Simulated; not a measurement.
# The antimonene bilayer (AB) under a gate, part 2 of 4

Aim: charge, voltage and capacitance of the antimonene bilayer (AB) in a field-effect set-up.

Plane-wave DFT, PBE-D3(BJ), built-in PAW.

So far. Step 2 (Relaxing the slab): The lattice constant a goes from 4.120 to 4.193 Å.

### Step 3. Gated layer, added electrons 0, start network

The slab is cut off from its images along the normal. A charged sheet stands for each gate, the layer takes the opposite charge, and a barrier ahead of the sheet keeps electrons from leaking to it. The uncharged case sets the zero; a dense mesh is needed because few carriers fill a small part of the zone.

The cell differs from the one that the last finished run ended in (c 43.600 → 41.787 Å).

File input.yaml:

```yaml
crystal:
  lattice:
    - [4.1927780948, 0.0, 0.0]
    - [-2.0963890474, 3.6310523425, 0.0]
    - [0.0, 0.0, 41.7868936668]
  atoms:
    - { symbol: Sb, position: [0.6666666667, 0.3333333333, 0.4343467151] }
    - { symbol: Sb, position: [0.3333333333, 0.6666666667, 0.4722513486] }
    - { symbol: Sb, position: [0.0, 0.0, 0.5277486514] }
    - { symbol: Sb, position: [0.6666666667, 0.3333333333, 0.5656532849] }
  periodic: [true, true, false]
  symmetry: { detect: true }
kpoints:
  mp_grid: { grid: [72, 72, 1] }
  band_path:
    path: [[0, 0, 0], [0.5, 0, 0], [0.33333333, 0.33333333, 0], [0, 0, 0]]
    npoints: 16
hamiltonian:
  xc: pbe
  dispersion: d3bj
scf:
  occupations: { method: fermi_dirac, width: 0.02585 }
  convergence: { dr2_threshold: 1.0e-10 }
output:
  forces: true
  eigenvalues: true
  dos: { projected: true, e_range: [-3, 3], de: 0.01 }
  write_potential: true
  write_density: true
  volumetric_format: npy
  elf: true
external_charges:
  - { charge: 0, barrier: 10, axis: 3, height: 27.137, sigma: 0.25 }
```

Run with:

```console
$ dft run input.yaml --threads 4 --pin off --max-ram 12288MiB --backend cpu --events-out ev --progress --plain --runs-dir out
```

Numbers of over 12 decimals in the logs are rounded to 6 here.

The program printed:

```text
[...]
Crystal: 4 atoms, lattice volume = 636.172 Å³
Basis set: ecut = 420 eV, 12229 PW (Γ), exchange–correlation on 60×60×576 points (8 copies of the dense FFT grid, shifted against one another)
Bands: 36, of which v1, the nominal top of the filled ones, is band 30 counted from 1 (29 counted from 0)
Symmetry: 6 space group operations
k-points: 469 of 5184 (time reversal used)
[...]
SCF iter   1: F=—  HF=-25939.037621 eV  |F-HF|=—  |Δ(HF+E_count)|=         —  Δρ=9.39e-4  dr2=1.96e-2  ethr=1.77e-3  ⟨swp⟩=20.8  Hψ=136845  notcnv=0  defer=6
[...]
SCF iter  11: F=-25939.034934 eV  HF=-25939.034934 eV  |F-HF|=5.09e-11  |Δ(HF+E_count)|=   2.02e-9  Δρ=7.21e-8  dr2=9.08e-11  ethr=1.00e-12  ⟨swp⟩=21.1  Hψ=153192  notcnv=0
SCF 1 converged in 11 iterations: F = -25939.034934 eV  dr2 = 9.08e-11
[...]
NSCF: frozen V_eff on 49 k-points
[...]
SCF converged after 11 iterations
Free energy (F): -25939.034934 eV
[...]
Internal energy: -25939.034538 eV  (E = F + TS)
E sigma→0 (E₀):  -25939.034736 eV
Entropy (-TS):   -0.000396 eV (-0.099 meV/atom)
Fermi energy:    -3.858458 eV
[...]
--- Forces (eV/Å), atoms and charges each counted from 1 ---
  atom   1  Sb     0.00000000     0.00000000     0.00184021
  atom   2  Sb     0.00000000     0.00000000     0.00882483
  atom   3  Sb     0.00000000    -0.00000000    -0.01171430
  atom   4  Sb    -0.00000000    -0.00000000    -0.02000401
  external charge   1     0.00000000     0.00000000     0.02105386
  max |Σ_I F_I| component, the external charges' with the atoms': 5.97e-7 eV/Å
--- Band table (eV; the first three rows and the last of 469) ---
  k-point 0: bands = [... 26 lower, -5.3421, -5.0383, -5.0383, -4.2623, -3.7134, -2.8661, -2.8661, -1.9818, ... 2 higher]
  k-point 1: bands = [... 26 lower, -5.3504, -5.0648, -5.0391, -4.2417, -3.6825, -2.8893, -2.8615, -1.9576, ... 2 higher]
  k-point 2: bands = [... 26 lower, -5.3743, -5.1366, -5.0421, -4.1860, -3.6005, -2.9477, -2.8480, -1.8991, ... 2 higher]
  k-point 468: bands = [... 26 lower, -7.3852, -6.6116, -6.6110, -6.0345, -2.8778, -2.8773, -2.1807, -0.4020, ... 2 higher]
```

It took 3.3 min on 4 threads of Intel Xeon 6975P-C (Granite Rapids), shared host; peak memory 6.3 GiB.

In the SCF lines HF is the Harris–Foulkes energy and dr2 the Hartree energy of the density residual, in eV; the loop may stop once dr2 is under the threshold and the program's other checks hold. Hψ counts applications of the Hamiltonian.

This step gave:

```
energy at zero smearing                                                             : -25939.0347 eV
gap along the path                                                                  : 0.1634 eV
smallest direct gap along the path                                                  : 0.5489 eV
gap, the smaller of path and mesh                                                   : 0.1381 eV
potential beyond the upper barrier and gate, less the barrier, from the Fermi level : 3.817 eV
```

Running mean over a fixed 2.8 Å (it still follows the layers) of the planar mean; beyond a gate it holds the 10 eV model barrier. The electron's electrostatic potential energy less the Fermi level by z:

| z (Å) | electron's electrostatic potential energy less the Fermi level (eV) |
| --- | --- |
| 4 | 3.90 |
| 6 | 3.90 |
| 8 | 3.90 |
| 10 | 3.90 |
| 12 | 3.90 |
| 14 | 3.90 |
| 16 | 3.12 |
| 18 | -3.31 |
| 20 | -3.81 |
| 22 | -4.12 |
| 24 | -2.62 |
| 26 | 4.36 |
| 28 | 11.9 |
| 30 | 13.8 |
| 32 | 13.8 |
| 34 | 13.8 |
| 36 | 13.8 |
| 38 | 13.8 |

The density of states has structure finer than the step of the table below, so its rows give means over 0.1 eV, whole bins alone (the curve runs from -3 to 1.8 eV). Peaks (eV: height): -2.97: 5.05, -2.76: 5.73, -2.44: 7.48, -2.37: 10.1, -2.19: 5.90, 0.56: 5.00, 1.59: 6.31.

Density of states against energy, zero at the Fermi level of the run, which the smearing sets inside the gap; means over each step:

energy (eV), density of states (states/eV a cell) and a bar:
```
     -2.9        4.0 #################
     -2.8        4.3 ##################
     -2.7        3.5 ##############
     -2.6        2.3 ##########
     -2.5        2.2 #########
     -2.4        7.2 ##############################
     -2.3        4.5 ###################
     -2.2        3.4 ##############
     -2.1        2.6 ###########
     -2.0        2.7 ###########
     -1.9        2.5 ##########
     -1.8        2.7 ###########
     -1.7        3.0 #############
     -1.6        3.8 ################
     -1.5        3.5 ###############
     -1.4        2.6 ###########
     -1.3        2.9 ############
     -1.2        2.3 #########
     -1.1        1.1 #####
     -1.0        0.8 ###
     -0.9        0.7 ###
     -0.8        0.6 ##
     -0.7        0.5 ##
     -0.6        0.4 ##
     -0.5        0.4 ##
     -0.4        0.4 ##
     -0.3        0.4 ##
     -0.2        0.5 ##
     -0.1        0.6 ###
      0.0        0.0 
      0.1        0.8 ###
      0.2        1.2 #####
      0.3        1.2 #####
      0.4        1.2 #####
      0.5        2.8 ############
      0.6        4.4 ###################
      0.7        4.2 ##################
      0.8        4.1 #################
      0.9        3.3 ##############
      1.0        3.3 ##############
      1.1        4.2 ##################
      1.2        3.5 ###############
      1.3        5.1 #####################
      1.4        5.0 #####################
      1.5        5.1 #####################
      1.6        5.6 #######################
      1.7        3.0 #############
```

Projected DOS per atom over height of the atomic layer and energy from the Fermi level. Layers: Sb Sb Sb Sb from below.

Ten even steps from '0' (0.05 states/eV) to '9' (1.54 states/eV), each cell a mean:
```
7337
9559
7557
6446
6446
7557
2112
1001
0000
0000
0000
0000
1001
3113
5335
6446
4334
4334
7557
8558
5445
7667
```
Columns: height of the atomic layer (Å) from 18.1 to 23.6 (not evenly spaced); rows upwards: energy from the Fermi level (eV) from -2.98 to 1.77.

Electronic bands along the path, in eV, zero at the Fermi level of the run, which the smearing sets inside the gap:

| point | band 27 | band 28 | band 29 | band 30 | band 31 | band 32 | band 33 | band 34 |
| --- | --- | --- | --- | --- | --- | --- | --- | --- |
| Γ | -1.48 | -1.18 | -1.18 | -0.40 | 0.15 | 0.99 | 0.99 | 1.88 |
| halfway | -2.58 | -1.98 | -1.83 | -1.23 | 0.41 | 1.54 | 1.57 | 2.17 |
| M | -3.20 | -2.86 | -2.36 | -1.61 | 0.26 | 0.79 | 1.52 | 1.73 |
| halfway | -3.59 | -3.30 | -2.31 | -1.65 | 0.48 | 1.35 | 1.51 | 2.60 |
| K | -3.53 | -2.75 | -2.75 | -2.18 | 0.98 | 0.98 | 1.68 | 3.46 |
| halfway | -2.88 | -2.86 | -1.74 | -0.91 | 0.53 | 1.49 | 1.81 | 2.24 |
| Γ | -1.48 | -1.18 | -1.18 | -0.40 | 0.15 | 0.99 | 0.99 | 1.88 |

ELF in the ca plane at fractional y = 0.333, with atoms of Sb within 0.2 Å of it. It is the smooth field of the valence electrons, not physical close to the nuclei.

Ten even steps from '0' (0.00) to '9' (0.83), each cell a mean:
```
00000000136787655665421124566555788642000000
00000001368986433455310012454333589974100000
00000002579974100344200002443100379985200000
00000012589973000234200002333000269986310000
00000002479974101344210002443101479985200000
00000001368986433455310012454334589863100000
00000000135777655665431124566555777531000000
00000000001234445555543345556544432100000000
00000000000001123454554455454321100000000000
00000000000001123455554455555321100000000000
00000000001345555665543345566555543210000000
```
Columns run along c (16.0 Å, from fractional 0.30 to 0.69 of the cell), rows up along a (4.2 Å). Atoms in or near the plane, at fractional coordinates: Sb at (0.43, 0.67), Sb at (0.57, 0.67).

Valence density in the ca plane at fractional y = 0.333, with atoms of Sb within 0.2 Å of it. It is the smooth field of the valence electrons, not physical close to the nuclei.

Values in units of 1e0 e/Å³, 6 rows by 16 columns, each cell a mean:
```
0.0 0.0 0.0 0.0 0.2 0.8 0.4 0.1 0.1 0.1 0.5 0.7 0.1 0.0 0.0 0.0
0.0 0.0 0.0 0.0 0.5 9.6 1.6 0.1 0.0 0.1 3.7 7.7 0.2 0.0 0.0 0.0
0.0 0.0 0.0 0.0 0.4 5.8 1.1 0.1 0.0 0.1 2.3 4.7 0.2 0.0 0.0 0.0
0.0 0.0 0.0 0.0 0.1 0.4 0.3 0.1 0.1 0.2 0.3 0.3 0.1 0.0 0.0 0.0
0.0 0.0 0.0 0.0 0.0 0.1 0.2 0.2 0.2 0.2 0.2 0.1 0.0 0.0 0.0 0.0
0.0 0.0 0.0 0.0 0.0 0.1 0.2 0.2 0.1 0.2 0.2 0.1 0.0 0.0 0.0 0.0
```
Columns run along c (16.0 Å, from fractional 0.30 to 0.69 of the cell), rows up along a (4.2 Å). Atoms in or near the plane, at fractional coordinates: Sb at (0.43, 0.67), Sb at (0.57, 0.67).

Electrostatic potential energy in the ca plane at fractional y = 0.333, with atoms of Sb within 0.2 Å of it. With pseudopotentials it is smooth inside the atoms' cores, unlike the true potential.

Ten even steps from '0' (-31 eV) to '9' (10 eV), each cell a mean:
```
77777777777766444566667766665444567777779999
77777777777763100256777777653100256777779999
77777777777641000046777777641000046777779999
77777777777640000036777777640000036777779999
77777777777651000046777777651000046777779999
77777777777764101356777777664101356777779999
77777777777766545566667766666545667777779999
77777777777777666666666666566666777777779999
77777777777777776655566665556677777777779999
77777777777777776655566665556677777777779999
77777777777776666666666666666666677777779999
```
Columns run along c (16.0 Å, from fractional 0.30 to 0.69 of the cell; values clipped at the 3rd and 97th percentile), rows up along a (4.2 Å). Atoms in or near the plane, at fractional coordinates: Sb at (0.43, 0.67), Sb at (0.57, 0.67).

The gap, the smaller of path and mesh, is 0.138 eV.

### Step 4. Gated layer, added electrons 1×10¹³ per cm²

Edit input.yaml of step 3 so:

```diff
@@ -12,2 +12,3 @@
   symmetry: { detect: true }
+total_charge: -0.015224
 kpoints:
@@ -26,3 +27,2 @@
   eigenvalues: true
-  dos: { projected: true, e_range: [-3, 3], de: 0.01 }
   write_potential: true
@@ -30,4 +30,4 @@
   volumetric_format: npy
-  elf: true
 external_charges:
   - { charge: 0, barrier: 10, axis: 3, height: 27.137, sigma: 0.25 }
+  - { charge: 0.015224, axis: 3, height: 28.637, sigma: 0.5 }
```

The program printed:

```text
[...]
Crystal: 4 atoms, lattice volume = 636.172 Å³
Basis set: ecut = 420 eV, 12229 PW (Γ), exchange–correlation on 60×60×576 points (8 copies of the dense FFT grid, shifted against one another)
Bands: 37, of which v1, the nominal top of the filled ones, is band 30 counted from 1 (29 counted from 0)
Symmetry: 6 space group operations
k-points: 469 of 5184 (time reversal used)
[...]
SCF iter  13: F=-25939.087845 eV  HF=-25939.087845 eV  |F-HF|=2.00e-10  |Δ(HF+E_count)|=  2.22e-10  Δρ=2.16e-8  dr2=5.90e-12  ethr=1.00e-12  ⟨swp⟩=23.5  Hψ=127346  notcnv=0
SCF 1 converged in 13 iterations: F = -25939.087845 eV  dr2 = 5.90e-12
[...]
SCF converged after 13 iterations
Free energy (F): -25939.087845 eV
[...]
Internal energy: -25939.086823 eV  (E = F + TS)
E sigma→0 (E₀):  -25939.087334 eV
Entropy (-TS):   -0.001023 eV (-0.256 meV/atom)
Fermi energy:    -3.473680 eV
[...]
--- Forces (eV/Å), atoms and charges each counted from 1 ---
  atom   1  Sb     0.00000000     0.00000000     0.00088062
  atom   2  Sb     0.00000000     0.00000000     0.00812285
  atom   3  Sb     0.00000000    -0.00000000    -0.00357251
  atom   4  Sb    -0.00000000    -0.00000000    -0.02761063
  external charge   1     0.00000000     0.00000000     0.02355577
  external charge   2     0.00000000     0.00000000    -0.00137604
  max |Σ_I F_I| component, the external charges' with the atoms': 5.34e-8 eV/Å
--- Band table (eV; the first three rows and the last of 469) ---
  k-point 0: bands = [... 26 lower, -5.0149, -4.7109, -4.7109, -3.9499, -3.3914, -2.5400, -2.5400, -1.6554, ... 3 higher]
  k-point 1: bands = [... 26 lower, -5.0231, -4.7377, -4.7117, -3.9290, -3.3603, -2.5632, -2.5354, -1.6312, ... 3 higher]
  k-point 2: bands = [... 26 lower, -5.0470, -4.8104, -4.7147, -3.8726, -3.2779, -2.6218, -2.5219, -1.5727, ... 3 higher]
  k-point 468: bands = [... 26 lower, -7.0636, -6.2888, -6.2847, -5.7158, -2.5620, -2.5565, -1.8651, -0.0911, ... 3 higher]
```

Wall time 3.7 min (4 threads); peak memory 6.4 GiB; 15 min of CPU time.

This step gave:

* energy at zero smearing: -25939.0873 eV
* potential beyond the upper barrier and gate, less the barrier, from the Fermi level: 3.099 eV

Electronic bands along the path, in eV, zero at the Fermi level:

| point | band 27 | band 28 | band 29 | band 30 | band 31 | band 32 | band 33 | band 34 |
| --- | --- | --- | --- | --- | --- | --- | --- | --- |
| Γ | -1.54 | -1.24 | -1.24 | -0.48 | 0.08 | 0.93 | 0.93 | 1.82 |
| halfway | -2.64 | -2.04 | -1.88 | -1.30 | 0.35 | 1.47 | 1.51 | 2.11 |
| M | -3.26 | -2.93 | -2.41 | -1.68 | 0.19 | 0.72 | 1.46 | 1.67 |
| halfway | -3.65 | -3.36 | -2.38 | -1.71 | 0.42 | 1.28 | 1.45 | 2.54 |
| K | -3.59 | -2.82 | -2.81 | -2.24 | 0.91 | 0.92 | 1.61 | 3.38 |
| halfway | -2.95 | -2.92 | -1.80 | -0.97 | 0.47 | 1.43 | 1.74 | 2.17 |
| Γ | -1.54 | -1.24 | -1.24 | -0.48 | 0.08 | 0.93 | 0.93 | 1.82 |

Against the uncharged case this takes +0.72 V.

### Step 5. Gated layer, added electrons -1×10¹³ per cm²

Edit input.yaml of step 4 so:

```diff
@@ -12,3 +12,3 @@
   symmetry: { detect: true }
-total_charge: -0.015224
+total_charge: 0.015224
 kpoints:
@@ -32,2 +32,2 @@
   - { charge: 0, barrier: 10, axis: 3, height: 27.137, sigma: 0.25 }
-  - { charge: 0.015224, axis: 3, height: 28.637, sigma: 0.5 }
+  - { charge: -0.015224, axis: 3, height: 28.637, sigma: 0.5 }
```

The program printed:

```text
[...]
Crystal: 4 atoms, lattice volume = 636.172 Å³
Basis set: ecut = 420 eV, 12229 PW (Γ), exchange–correlation on 60×60×576 points (8 copies of the dense FFT grid, shifted against one another)
Bands: 36, of which v1, the nominal top of the filled ones, is band 30 counted from 1 (29 counted from 0)
Symmetry: 6 space group operations
k-points: 469 of 5184 (time reversal used)
[...]
--- Band table (eV; the first three rows and the last of 469) ---
  k-point 0: bands = [... 26 lower, -5.6705, -5.3665, -5.3665, -4.5773, -4.0358, -3.1934, -3.1934, -2.3095, ... 2 higher]
  k-point 1: bands = [... 26 lower, -5.6788, -5.3927, -5.3672, -4.5569, -4.0050, -3.2166, -3.1888, -2.2853, ... 2 higher]
  k-point 2: bands = [... 26 lower, -5.7027, -5.4636, -5.3703, -4.5017, -3.9234, -3.2749, -3.1753, -2.2267, ... 2 higher]
  k-point 468: bands = [... 26 lower, -7.7089, -6.9387, -6.9358, -6.3546, -3.1995, -3.1952, -2.4987, -0.7207, ... 2 higher]
[key lines of the parts left out:]
SCF converged after 12 iterations
Free energy (F): -25938.971610 eV
Fermi energy:    -4.245760 eV
```

Wall time 3.4 min (4 threads); peak memory 6.3 GiB; 13 min of CPU time.

The electronic bands at the labelled points (eV, zero at the Fermi level):

| point | band 27 | band 28 | band 29 | band 30 | band 31 | band 32 | band 33 | band 34 |
| --- | --- | --- | --- | --- | --- | --- | --- | --- |
| Γ | -1.42 | -1.12 | -1.12 | -0.33 | 0.21 | 1.05 | 1.05 | 1.94 |
| halfway | -2.52 | -1.92 | -1.77 | -1.16 | 0.48 | 1.61 | 1.64 | 2.23 |
| M | -3.14 | -2.80 | -2.30 | -1.55 | 0.32 | 0.86 | 1.58 | 1.79 |
| halfway | -3.53 | -3.24 | -2.25 | -1.59 | 0.55 | 1.42 | 1.57 | 2.67 |
| K | -3.46 | -2.69 | -2.69 | -2.11 | 1.05 | 1.05 | 1.75 | 3.52 |
| halfway | -2.82 | -2.80 | -1.67 | -0.85 | 0.60 | 1.55 | 1.87 | 2.31 |
| Γ | -1.42 | -1.12 | -1.12 | -0.33 | 0.21 | 1.05 | 1.05 | 1.94 |

Against the uncharged case this takes -0.72 V.

### Step 6. Gated layer, added electrons 3×10¹³ per cm²

Edit input.yaml of step 5 so:

```diff
@@ -12,3 +12,3 @@
   symmetry: { detect: true }
-total_charge: 0.015224
+total_charge: -0.045673
 kpoints:
@@ -32,2 +32,2 @@
   - { charge: 0, barrier: 10, axis: 3, height: 27.137, sigma: 0.25 }
-  - { charge: -0.015224, axis: 3, height: 28.637, sigma: 0.5 }
+  - { charge: 0.045673, axis: 3, height: 28.637, sigma: 0.5 }
```

The program printed:

```text
[...]
Crystal: 4 atoms, lattice volume = 636.172 Å³
Basis set: ecut = 420 eV, 12229 PW (Γ), exchange–correlation on 60×60×576 points (8 copies of the dense FFT grid, shifted against one another)
Bands: 37, of which v1, the nominal top of the filled ones, is band 30 counted from 1 (29 counted from 0)
Symmetry: 6 space group operations
k-points: 469 of 5184 (time reversal used)
[...]
--- Band table (eV; the first three rows and the last of 469) ---
  k-point 0: bands = [... 26 lower, -4.3683, -4.0634, -4.0634, -3.3344, -2.7539, -1.8954, -1.8954, -1.0103, ... 3 higher]
  k-point 1: bands = [... 26 lower, -4.3766, -4.0909, -4.0642, -3.3130, -2.7226, -1.9187, -1.8908, -0.9861, ... 3 higher]
  k-point 2: bands = [... 26 lower, -4.4004, -4.1651, -4.0673, -3.2551, -2.6397, -1.9776, -1.8774, -0.9277, ... 3 higher]
  k-point 468: bands = [... 26 lower, -6.4283, -5.6506, -5.6397, -5.0857, -1.9384, -1.9232, -1.2424, 0.5183, ... 3 higher]
[key lines of the parts left out:]
SCF converged after 11 iterations
Free energy (F): -25939.164861 eV
Fermi energy:    -2.794883 eV
```

The job ended after 3.4 min (4 threads; peak memory 6.4 GiB).

Electronic bands along the path, in eV, zero at the Fermi level:

| point | band 27 | band 28 | band 29 | band 30 | band 31 | band 32 | band 33 | band 34 |
| --- | --- | --- | --- | --- | --- | --- | --- | --- |
| Γ | -1.57 | -1.27 | -1.27 | -0.54 | 0.04 | 0.90 | 0.90 | 1.78 |
| halfway | -2.67 | -2.09 | -1.91 | -1.35 | 0.31 | 1.41 | 1.48 | 2.08 |
| M | -3.29 | -2.97 | -2.45 | -1.73 | 0.15 | 0.67 | 1.42 | 1.63 |
| halfway | -3.69 | -3.40 | -2.43 | -1.75 | 0.37 | 1.22 | 1.40 | 2.48 |
| K | -3.63 | -2.86 | -2.84 | -2.29 | 0.86 | 0.87 | 1.55 | 3.31 |
| halfway | -2.99 | -2.95 | -1.85 | -1.01 | 0.41 | 1.39 | 1.70 | 2.12 |
| Γ | -1.57 | -1.27 | -1.27 | -0.54 | 0.04 | 0.90 | 0.90 | 1.78 |

Against the uncharged case this takes +2.05 V.

(Continued in part 3 of 4.)

[Logs are printed without paths, hosts, clocks, repeated set-up lines and the standing remarks that a program may print on its own settings, such as how far it seeks lower states.]

[Hosts, paths, dates, database ids (printed as entryN), source tags and the programs' standing remarks are cut or masked in the printed files.]

[Maps of the electrostatic potential energy from the program leave out the sawtooth potential of an applied field or a dipole correction, so their vacuum need not be flat; planar profiles and work functions include it.]
